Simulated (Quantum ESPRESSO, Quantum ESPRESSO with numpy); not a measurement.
# Zn2SeS ([001] superlattice of 2 + 2 monolayers, cell built by hand): Seebeck coefficient, 300 K against p-type doping, fitted and tested on a withheld row

The structure was built from a prototype and need not be the compound's stable phase.

System: Zn2SeS ([001] superlattice of 2 + 2 monolayers, cell built by hand), 4 Zn, 2 Se and 2 S in the cell, space group P-4m2. Cell as run: a = 3.885, b = 3.885, c = 10.960 Å, angles 90.0, 90.0, 90.0°, 8 atoms.

Method: DFT PBEsol, scalar-relativistic, plane waves, GBRV ultrasoft pseudopotentials (Quantum ESPRESSO 7.5). Settings shared by all rows: cutoff 45 Ry. Semilocal functionals usually give gaps that are too small, and light masses that are too light along with them. Spin–orbit coupling is left out, which can shift and split bands of the heavier elements. The cell was built by hand with ideal stacking and relaxed free-standing, without a substrate.

Mean of the diagonal.

Computed values, one withheld:

```
p-type doping (cm⁻³)  Seebeck coefficient, 300 K (μV/K)
            1.000e17                              755.8
            1.000e18                              557.5
            3.000e18                                  ?
            1.000e19                              360.9
            3.000e19                              270.3
            1.000e20                              180.8
            3.000e20                              117.2
            1.000e21                               52.4
```

**Question.** Choose a law, fit it, and give the withheld Seebeck coefficient, 300 K (p-type doping = 3.000e18 cm⁻³).

**Law.** For a non-degenerate semiconductor the Seebeck coefficient moves by (k/e) ln 10 = 198 μV/K for each decade of carriers, a straight line in log10 n. Only rows with |S| over 200 μV/K (a picked bound, near the onset of degeneracy) and past any maximum of |S| are used. In symbols, S = c0 + c1 log10 n, with Seebeck coefficient, 300 K in μV/K.

**Fit.** Least squares on 4 rows: the means are 18.3693 for log10 n and 486.125 for the value; the sums about the means are Sxx = 3.63615 and Sxy = -713.674. So c1 = Sxy/Sxx = -196.272 and c0 = 486.125 − c1 × 18.3693 = 4091.49.

```
p-type doping (cm⁻³)  log10 n  computed     fit  computed − fit
            1.000e17       17     755.8  754.87            0.93
            1.000e18       18     557.5  558.59           -1.09
            1.000e19       19     360.9  362.32           -1.42
            3.000e19   19.477     270.3  268.70            1.60
```

The slope is -196 μV/K a decade, 99 % of the non-degenerate 198.

**Prediction.** At p-type doping = 3.000e18 cm⁻³, log10 n = 18.477, so the law predicts 464.97 μV/K. The computed value is 463.2 μV/K, 1.77 below the prediction (0.4 % of it). The row lies between fitted rows, so this is an interpolation. The miss is 1.4 times the rms residual of the fit, 1.29.

Wall times in the study that this comes from, which may hold more runs than are used here (Quantum ESPRESSO's pw.x, PBEsol, Zn2SeS, 8 atoms, cutoff 45 Ry), all on 4 MPI ranks of Arm Neoverse V2, shared host:

| run | k-mesh | dense mesh | runs | wall time |
| --- | --- | --- | --- | --- |
| SCF | 6×6×2 | – | 2 | 43 to 55 s each |
| cell relaxation | 6×6×2 | – | 1 | 11 min |
| states at fixed density | 12×12×6 | 12×12×6 | 1 | 3.2 min |
| bands at fixed density | – | – | 2 | 2.1 to 2.8 min each |

Each time is that of one step. Some steps read the files of earlier runs, which need not all be listed here.

[Launcher and loader lines and one remark on files are left out of these logs.]

[Logs are printed without paths, hosts, clocks, repeated set-up lines and the standing remarks that a program may print on its own settings, such as how far it seeks lower states.]

[Hosts, paths, dates, database ids (printed as entryN), source tags and the programs' standing remarks are cut or masked in the printed files.]
